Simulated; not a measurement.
# Cu(111) / 2 × (2 Ru(0001), 2 Cu(111)) / Cu(111): do interface resistances add?

Aim: resistance against the number of bilayers, first Cu(111) / 2 × (2 Ru(0001), 2 Cu(111)) / Cu(111).

Main program and level: unnamed code; plane-wave DFT, PBE, PAW files; ballistic transport by layer matching (Landauer), zero bias.

This is a report of a sequence of runs, with most program output left out.

**1. Set-up**

The cell holds 14 atoms: 10 Cu and 4 Ru. Cell: a = 2.556 Å, b = 2.556 Å, c = 30.502 Å, α = 87.6°, β = 92.4°, γ = 120.0°. It derives from Cu and Ru. Regions: lead, 8 atoms (8 Cu); films, 6 atoms (4 Ru and 2 Cu). The structure is stacked along c, and the current runs across the ab planes.

Structure file:

```cif
data_structure
_symmetry_space_group_name_H-M 'P 1'
_symmetry_Int_Tables_number 1
_cell_length_a 2.5562
_cell_length_b 2.5562
_cell_length_c 30.5025
_cell_angle_alpha 87.599
_cell_angle_beta 92.401
_cell_angle_gamma 120.000
_cell_volume 172.40
loop_
_atom_site_label
_atom_site_type_symbol
_atom_site_fract_x
_atom_site_fract_y
_atom_site_fract_z
_atom_site_occupancy
Cu1 Cu 0.01142 0.98858 0.03425 1
Cu2 Cu 0.36759 0.63241 0.10276 1
Cu3 Cu 0.72375 0.27625 0.17126 1
Cu4 Cu 0.07992 0.92008 0.23976 1
Ru5 Ru 0.43780 0.56220 0.31339 1
Ru6 Ru 0.79738 0.20262 0.39213 1
Cu7 Cu 0.15525 0.84475 0.46575 1
Cu8 Cu 0.51142 0.48858 0.53425 1
Ru9 Ru 0.86929 0.13071 0.60787 1
Ru10 Ru 0.22887 0.77113 0.68661 1
Cu11 Cu 0.58675 0.41325 0.76024 1
Cu12 Cu 0.94291 0.05709 0.82874 1
Cu13 Cu 0.29908 0.70092 0.89724 1
Cu14 Cu 0.65525 0.34475 0.96575 1
```

**2. With 2 films**

The film is laid into the lead at the lead's in-plane lattice, and the cell closes on the lead's own image. The mesh across the current, 32×32, is finer than the density's, because channels open and close sharply across the zone. Energies from -1 to 1 eV in steps of 0.036 eV cover the slope of the Fermi function at 300 K, so the program can form a conductance.

File input.yaml:

```yaml
crystal:
  lattice:
    - [2.5561627297, 0.0, 0.0]
    - [-1.2780813649, 2.2137018601, 0.0]
    - [-1.2780813649, 0.73790062, 30.4667750345]
  atoms:
    - { symbol: Cu, position: [0.0114173452, 0.9885826548, 0.0342520356] }
    - { symbol: Cu, position: [0.367585369, 0.632414631, 0.1027561069] }
    - { symbol: Cu, position: [0.7237533927, 0.2762466073, 0.1712601782] }
    - { symbol: Cu, position: [0.0799214165, 0.9200785835, 0.2397642495] }
    - { symbol: Ru, position: [0.4377953987, 0.5622046013, 0.3133861961] }
    - { symbol: Ru, position: [0.7973753393, 0.2026246607, 0.3921260178] }
    - { symbol: Cu, position: [0.1552493215, 0.8447506785, 0.4657479644] }
    - { symbol: Cu, position: [0.5114173452, 0.4885826548, 0.5342520356] }
    - { symbol: Ru, position: [0.8692913274, 0.1307086726, 0.6078739822] }
    - { symbol: Ru, position: [0.228871268, 0.771128732, 0.6866138039] }
    - { symbol: Cu, position: [0.5867452502, 0.4132547498, 0.7602357505] }
    - { symbol: Cu, position: [0.9429132739, 0.0570867261, 0.8287398218] }
    - { symbol: Cu, position: [0.2990812977, 0.7009187023, 0.8972438931] }
    - { symbol: Cu, position: [0.6552493215, 0.3447506785, 0.9657479644] }
kpoints:
  mp_grid: { grid: [17, 17, 1] }
hamiltonian:
  xc: pbe
scf:
  occupations: { method: fermi_dirac, width: 0.1 }
output:
  transmission: { leads: [[0, 1]], kmesh: [32, 32], e_range: [-1.0, 1.0], de: 0.036 }
  write_potential: true
  write_density: true
  volumetric_format: npy
  elf: true
```

Launch:

```console
dft run input.yaml --threads 4 --pin off --max-ram 8192MiB --backend cpu --events-out ev --progress --plain --runs-dir out
```

Run time: 3.6 min. Hardware: 4 threads of Arm Neoverse V2, shared host; peak memory 1.8 GiB.

This step gave:

```
free energy                                                                : -89764.4205 eV
energy at zero smearing                                                    : -89764.2720 eV
Fermi energy                                                               : 18.91 eV
cell area                                                                  : 5.659 Å²
step of the lead's potential                                               : 6.4 meV
ballistic conductance of the lead                                          : 1.08e15 S/m²
estimated errors of the lead's conductance                                 : 0, 2.9, 0.1 % (band edges, k-mesh, distance from neutral)
lead conductance per cell                                                  : 0.7895 G₀
conductance of the junction                                                : 7.77e14 S/m²
junction conductance per cell                                              : 0.5677 G₀
estimated errors of the junction's conductance                             : 0.1, 0, 5, 3.4, 1.5 % (energy step, band edges, k-mesh, leads' steps, distance from neutral)
area resistance that the stack adds (contact term taken off, spin by spin) : 0.3614 fΩ m²
```

Per spin. The transmission, zone mean by energy, zero at the Fermi level:

```csv
energy (eV),"transmission, zone mean"
-1.000,0.334
-0.964,0.306
-0.892,0.296
-0.856,0.302
-0.784,0.288
-0.748,0.298
-0.676,0.340
-0.640,0.392
-0.568,0.434
-0.532,0.461
-0.460,0.493
-0.424,0.492
-0.352,0.497
-0.316,0.486
-0.244,0.463
-0.208,0.471
-0.136,0.493
-0.100,0.513
-0.028,0.556
0.008,0.582
0.080,0.602
0.116,0.616
0.188,0.668
0.224,0.698
0.296,0.728
0.332,0.741
0.404,0.755
0.440,0.746
0.512,0.723
0.548,0.693
0.620,0.653
0.656,0.640
0.728,0.600
0.764,0.570
0.836,0.519
0.872,0.488
0.944,0.530
0.980,0.545
```

Per spin. The open channels, zone mean, lead by energy, zero at the Fermi level:

```csv
energy (eV),"open channels, zone mean, lead"
-1.000,0.647
-0.928,0.671
-0.856,0.677
-0.784,0.688
-0.712,0.724
-0.676,0.724
-0.604,0.741
-0.532,0.735
-0.460,0.741
-0.388,0.753
-0.316,0.782
-0.244,0.794
-0.172,0.782
-0.100,0.782
-0.028,0.788
0.008,0.788
0.080,0.800
0.152,0.835
0.224,0.835
0.296,0.823
0.368,0.823
0.440,0.817
0.512,0.817
0.584,0.829
0.656,0.817
0.692,0.829
0.764,0.847
0.836,0.847
0.908,0.847
0.980,0.841
```

Transmission over k1 and k2. At 0.0080 eV from the Fermi level.

Ten even steps from '0' (0.00) to '9' (1.00), each cell a mean:
```
00198499999965940002400000000411
66699699999996996667400000000005
57799999886679999996600000000000
67699999972049999996765000000000
99999999998889999999999810000000
99998799989799798999699994000000
89999149997566566999418999700000
47998219976310012469941799932202
87499879996100000027988899937913
06999999976100000000469999999910
00499999986300000000147899999910
00199999999630000000016899999994
61298499999884000000016899999948
54055499863699621000026999348996
60000199995069785444456899209999
90000017999859998969969899858999
90000000499989999999999999998999
80000000018988999999414899999989
40000000000154999999644789999956
84000000000068999998999999999998
01120000000022001694799999938910
00184166666167000049649999936910
```
Columns: k1 (b1) from -0.5 to 0.469; rows upwards: k2 (b2) from -0.5 to 0.469.

Open channels over k1 and k2. At 0.0080 eV from the Fermi level.

Ten even steps from '_' (0.00) to '@' (1.00), each cell a mean:
```
@@@@@@@@@@@@@@@@@@@@@@@@@@@@@@@@@@@@@@@@**________________****@@
@@@@@@@@@@@@@@@@@@@@@@@@@@@@@@@@@@@@@@@@**____________________@@
@@@@@@@@@@@@@@@@@@@@@@@@@@@@@@@@@@@@@@@@@@::____________________
@@@@@@@@@@@@@@@@@@@@@@@@@@@@@@@@@@@@@@@@@@@@++__________________
@@@@@@@@@@@@@@@@@@@@@@@@@@@@@@@@@@@@@@@@@@@@@@%%..______________
@@@@@@@@@@@@@@@@@@@@@@@@@@@@@@@@@@@@@@@@@@@@@@@@@@==____________
@@@@@@@@@@@@@@@@@@@@@@@@@@@@@@@@@@@@@@@@@@@@@@@@@@@@%%..________
@@@@@@@@@@@@@@@@@@@@@@@@@@@@@@@@@@@@@@@@@@@@@@@@@@@@@@@@====__==
@@@@@@@@@@@@@@@@@@@@@@@@@@::::::::@@@@@@@@@@@@@@@@@@@@@@@@@@##@@
@@@@@@@@@@@@@@@@@@@@@@@@@@__________**@@@@@@@@@@@@@@@@@@@@@@@@@@
@@@@@@@@@@@@@@@@@@@@@@@@@@____________--@@@@@@@@@@@@@@@@@@@@@@@@
@@@@@@@@@@@@@@@@@@@@@@@@@@@@--__________@@@@@@@@@@@@@@@@@@@@@@@@
@@@@@@@@@@@@@@@@@@@@@@@@@@@@@@**________@@@@@@@@@@@@@@@@@@@@@@@@
@@##__####@@@@@@@@@@@@@@@@@@@@@@@@@@@@@@@@@@@@@@@@@@@@@@@@@@@@@@
@@________==@@@@@@@@@@@@@@@@@@@@@@@@@@@@@@@@@@@@@@@@@@@@@@@@@@@@
@@__________..%%@@@@@@@@@@@@@@@@@@@@@@@@@@@@@@@@@@@@@@@@@@@@@@@@
@@______________==@@@@@@@@@@@@@@@@@@@@@@@@@@@@@@@@@@@@@@@@@@@@@@
@@________________..%%@@@@@@@@@@@@@@@@@@@@@@@@@@@@@@@@@@@@@@@@@@
@@____________________++@@@@@@@@@@@@@@@@@@@@@@@@@@@@@@@@@@@@@@@@
@@##____________________@@@@@@@@@@@@@@@@@@@@@@@@@@@@@@@@@@@@@@@@
@@@@----________________--@@@@@@@@@@@@@@@@@@@@@@@@@@@@@@@@@@@@@@
@@@@@@@@****************@@@@@@@@@@@@@@@@@@@@@@@@@@@@@@@@@@@@@@@@
```
Columns: k1 (b1) from -0.5 to 0.469; rows upwards: k2 (b2) from -0.5 to 0.469.

ELF in the ca plane at fractional y = 0.057, with atoms of Cu and Ru within 0.2 Å of it. It is the smooth field of the valence electrons, not physical close to the nuclei.

Values, 5 rows by 16 columns, each cell a mean:
```
0.31 0.21 0.23 0.23 0.18 0.19 0.19 0.19 0.27 0.27 0.27 0.59 0.39 0.23 0.21 0.23
0.19 0.21 0.18 0.20 0.24 0.22 0.24 0.22 0.25 0.26 0.29 0.62 0.41 0.24 0.21 0.23
0.20 0.22 0.18 0.21 0.20 0.20 0.20 0.18 0.27 0.28 0.25 0.45 0.29 0.20 0.19 0.22
0.26 0.20 0.24 0.23 0.19 0.22 0.26 0.28 0.27 0.26 0.24 0.27 0.27 0.25 0.23 0.20
0.55 0.26 0.26 0.24 0.22 0.24 0.29 0.31 0.27 0.27 0.24 0.33 0.26 0.20 0.19 0.22
```
Columns run along c (16.0 Å, from fractional 0.01 to 0.54 of the cell), rows up along a (2.6 Å). Atoms in or near the plane, at fractional coordinates: Cu at (0.03, 0.01).

Valence density in the ca plane at fractional y = 0.057, with atoms of Cu and Ru within 0.2 Å of it. It is the smooth field of the valence electrons, not physical close to the nuclei.

Values in e/Å³, 5 rows by 16 columns, each cell a mean:
```
 7  1  0  0  1  1  1  1  0  0  0  5  2  0  0  0
 0  0  0  0  3  3  0  0  0  0  1  6  2  0  0  0
 0  0  0  0  2  1  1  1  0  0  0  2  1  1  1  0
 4  1  0  0  0  0  4  6  0  0  0  0  0  4  3  0
22  4  0  0  0  0  6  7  0  0  0  1  1  2  1  0
```
Columns run along c (16.0 Å, from fractional 0.01 to 0.54 of the cell), rows up along a (2.6 Å). Atoms in or near the plane, at fractional coordinates: Cu at (0.03, 0.01).

Electrostatic potential energy in the ca plane at fractional y = 0.057, with atoms of Cu and Ru within 0.2 Å of it. With pseudopotentials it is smooth inside the atoms' cores, unlike the true potential.

Ten even steps from '0' (-36 eV) to '9' (21 eV), each cell a mean:
```
41148999999987799855699998999840027999999999
75579999999853479988999988899720006999999999
98899998899731269999999988899720006999999999
99999998899842379998999998899851038997679999
98889998999965689865699998999986579974258998
63358999999998999620279998899998899962137998
30037999999999999500169998899998889973248999
20027999999999999510379998999985468986579999
```
Columns run along c (16.0 Å, from fractional 0.01 to 0.54 of the cell; values clipped at the 3rd and 97th percentile), rows up along a (2.6 Å). Atoms in or near the plane, at fractional coordinates: Cu at (0.03, 0.01).

The lead's potential steps by 6.4 meV from period to period, small in itself. The program estimates the junction's conductance to 5 % from the k-mesh, 1.5 % from the leads' distance from neutral and 3.4 % from their steps.

By hand: 1/G − 1/G_lead = 1/0.7773 − 1/1.081 = 0.361 fΩ m² with G in 10¹⁵ S/m².

**3. With 3 films, bilayers 3**

The stack now holds 3 films; the k-mesh follows the cell, and the energies span -0.27 to 0.27 eV.

System of this step: Cu(111) / 3 × (2 Ru(0001), 2 Cu(111)) / Cu(111). The cell holds 18 atoms: 12 Cu and 6 Ru. Its edges and angles: a = 2.556 Å, b = 2.556 Å, c = 39.439 Å, α = 90.0°, β = 90.0°, γ = 120.0°. It derives from Cu and Ru. Regions: lead, 8 atoms (8 Cu); films, 10 atoms (6 Ru and 4 Cu). The structure is stacked along c, and the current runs across the ab planes.

File input.yaml:

```yaml
crystal:
  lattice:
    - [2.5561627297, 0.0, 0.0]
    - [-1.2780813649, 2.2137018601, 0.0]
    - [0.0, 0.0, 39.4388681645]
  atoms:
    - { symbol: Cu, position: [0.0, 0.0, 0.0264599141] }
    - { symbol: Cu, position: [0.3333333333, 0.6666666667, 0.0793797424] }
    - { symbol: Cu, position: [0.6666666667, 0.3333333333, 0.1322995706] }
    - { symbol: Cu, position: [0.0, 0.0, 0.1852193988] }
    - { symbol: Ru, position: [0.3333333333, 0.6666666667, 0.242092818] }
    - { symbol: Ru, position: [0.6666666667, 0.3333333333, 0.3029198282] }
    - { symbol: Cu, position: [0.0, 0.0, 0.3597932475] }
    - { symbol: Cu, position: [0.3333333333, 0.6666666667, 0.4127130757] }
    - { symbol: Ru, position: [0.6666666667, 0.3333333333, 0.4695864949] }
    - { symbol: Ru, position: [0.0, 0.0, 0.5304135051] }
    - { symbol: Cu, position: [0.3333333333, 0.6666666667, 0.5872869243] }
    - { symbol: Cu, position: [0.6666666667, 0.3333333333, 0.6402067525] }
    - { symbol: Ru, position: [0.0, 0.0, 0.6970801718] }
    - { symbol: Ru, position: [0.3333333333, 0.6666666667, 0.757907182] }
    - { symbol: Cu, position: [0.6666666667, 0.3333333333, 0.8147806012] }
    - { symbol: Cu, position: [0.0, 0.0, 0.8677004294] }
    - { symbol: Cu, position: [0.3333333333, 0.6666666667, 0.9206202576] }
    - { symbol: Cu, position: [0.6666666667, 0.3333333333, 0.9735400859] }
kpoints:
  mp_grid: { grid: [17, 17, 1] }
hamiltonian:
  xc: pbe
scf:
  occupations: { method: fermi_dirac, width: 0.1 }
output:
  transmission:
    leads: [[0, 1]]
    kmesh: [32, 32]
    e_range: [-0.27, 0.27]
    de: 0.036
  write_potential: true
  write_density: true
  volumetric_format: npy
```

Elapsed: 58 s, on 4 threads; peak memory 1.8 GiB.

This step gave:

```
free energy                                                                : -114771.0975 eV
energy at zero smearing                                                    : -114770.8891 eV
Fermi energy                                                               : 19.24 eV
step of the lead's potential                                               : 6.2 meV
lead conductance per cell                                                  : 0.7894 G₀
conductance of the junction                                                : 7.49e14 S/m²
junction conductance per cell                                              : 0.5468 G₀
estimated errors of the junction's conductance                             : 0.1, 0, 5.7, 4.9, 1.6 % (energy step, band edges, k-mesh, leads' steps, distance from neutral)
area resistance that the stack adds (contact term taken off, spin by spin) : 0.4104 fΩ m²
```

Per spin. Table of transmission, zone mean by energy, zero at the Fermi level:

```csv
energy (eV),"transmission, zone mean"
-0.270,0.426
-0.234,0.413
-0.198,0.421
-0.162,0.440
-0.126,0.462
-0.090,0.482
-0.054,0.524
-0.018,0.539
0.018,0.564
0.054,0.563
0.090,0.600
0.126,0.608
0.162,0.638
0.198,0.661
0.234,0.690
0.270,0.718
```

The conductance of the junction is 7.5e14 S/m², 3.7 % under the 7.8e14 S/m² of the last finished run, within the error estimates, leads' steps apart, of 5 and 5.7 %.

**4. With 4 films, bilayers 4**

The stack now holds 4 films; the k-mesh follows the cell, and the energies span -0.27 to 0.27 eV.

System of this step: Cu(111) / 4 × (2 Ru(0001), 2 Cu(111)) / Cu(111). The cell holds 22 atoms: 14 Cu and 8 Ru. Cell: a = 2.556 Å, b = 2.556 Å, c = 48.433 Å, α = 91.5°, β = 88.5°, γ = 120.0°. It derives from Cu and Ru. Regions: lead, 8 atoms (8 Cu); films, 14 atoms (8 Ru and 6 Cu). The structure is stacked along c, and the current runs across the ab planes.

File input.yaml:

```yaml
crystal:
  lattice:
    - [2.5561627297, 0.0, 0.0]
    - [-1.2780813649, 2.2137018601, 0.0]
    - [1.2780813649, -0.73790062, 48.4109612944]
  atoms:
    - { symbol: Cu, position: [0.9928146503, 0.0071853497, 0.0215560492] }
    - { symbol: Cu, position: [0.3117772841, 0.6882227159, 0.0646681477] }
    - { symbol: Cu, position: [0.630739918, 0.369260082, 0.1077802461] }
    - { symbol: Cu, position: [0.9497025518, 0.0502974482, 0.1508923446] }
    - { symbol: Ru, position: [0.2675915641, 0.7324084359, 0.1972253076] }
    - { symbol: Ru, position: [0.5844069549, 0.4155930451, 0.2467791354] }
    - { symbol: Cu, position: [0.9022959672, 0.0977040328, 0.2931120984] }
    - { symbol: Cu, position: [0.221258601, 0.778741399, 0.3362241969] }
    - { symbol: Ru, position: [0.5391476133, 0.4608523867, 0.38255716] }
    - { symbol: Ru, position: [0.8559630041, 0.1440369959, 0.4321109877] }
    - { symbol: Cu, position: [0.1738520164, 0.8261479836, 0.4784439508] }
    - { symbol: Cu, position: [0.4928146503, 0.5071853497, 0.5215560492] }
    - { symbol: Ru, position: [0.8107036626, 0.1892963374, 0.5678890123] }
    - { symbol: Ru, position: [0.1275190533, 0.8724809467, 0.61744284] }
    - { symbol: Cu, position: [0.4454080656, 0.5545919344, 0.6637758031] }
    - { symbol: Cu, position: [0.7643706995, 0.2356293005, 0.7068879016] }
    - { symbol: Ru, position: [0.0822597118, 0.9177402882, 0.7532208646] }
    - { symbol: Ru, position: [0.3990751025, 0.6009248975, 0.8027746924] }
    - { symbol: Cu, position: [0.7169641149, 0.2830358851, 0.8491076554] }
    - { symbol: Cu, position: [0.0359267487, 0.9640732513, 0.8922197539] }
    - { symbol: Cu, position: [0.3548893826, 0.6451106174, 0.9353318523] }
    - { symbol: Cu, position: [0.6738520164, 0.3261479836, 0.9784439508] }
kpoints:
  mp_grid: { grid: [17, 17, 1] }
hamiltonian:
  xc: pbe
scf:
  occupations: { method: fermi_dirac, width: 0.1 }
output:
  transmission:
    leads: [[0, 1]]
    kmesh: [32, 32]
    e_range: [-0.27, 0.27]
    de: 0.036
  write_potential: true
  write_density: true
  volumetric_format: npy
```

It took 3.8 min on 4 threads; peak memory 3.9 GiB; 14 min of CPU time.

This step gave:

```yaml
free_energy: -139777.7735 eV
energy_at_zero_smearing: -139777.5049 eV
fermi_energy: 19.45 eV
conductance_of_the_junction: 7.38e14 S/m²
junction_conductance_per_cell: 0.5386 G₀
estimated_errors_of_the_junction_s_conductance: 0.1, 0, 5.9, 6.4, 1.8 % (energy step, band edges, k-mesh, leads' steps, distance from neutral)
area_resistance_that_the_stack_adds_contact_term_taken_off_spin_by_spin: 0.4306 fΩ m²
```

Per spin. Transmission, zone mean against energy, zero at the Fermi level:

```csv
energy (eV),"transmission, zone mean"
-0.270,0.417
-0.234,0.401
-0.198,0.401
-0.162,0.411
-0.126,0.449
-0.090,0.471
-0.054,0.503
-0.018,0.531
0.018,0.549
0.054,0.575
0.090,0.591
0.126,0.615
0.162,0.638
0.198,0.663
0.234,0.671
0.270,0.702
```

The conductance of the junction is 7.4e14 S/m², 1.5 % under the 7.5e14 S/m² of the last finished run, within the error estimates, leads' steps apart, of 5.7 and 5.9 %.

(Continued in part 2 of 2.)

[Logs are printed without paths, hosts, clocks, repeated set-up lines and the standing remarks that a program may print on its own settings, such as how far it seeks lower states.]

[Hosts, paths, dates, database ids (printed as entryN), source tags and the programs' standing remarks are cut or masked in the printed files.]
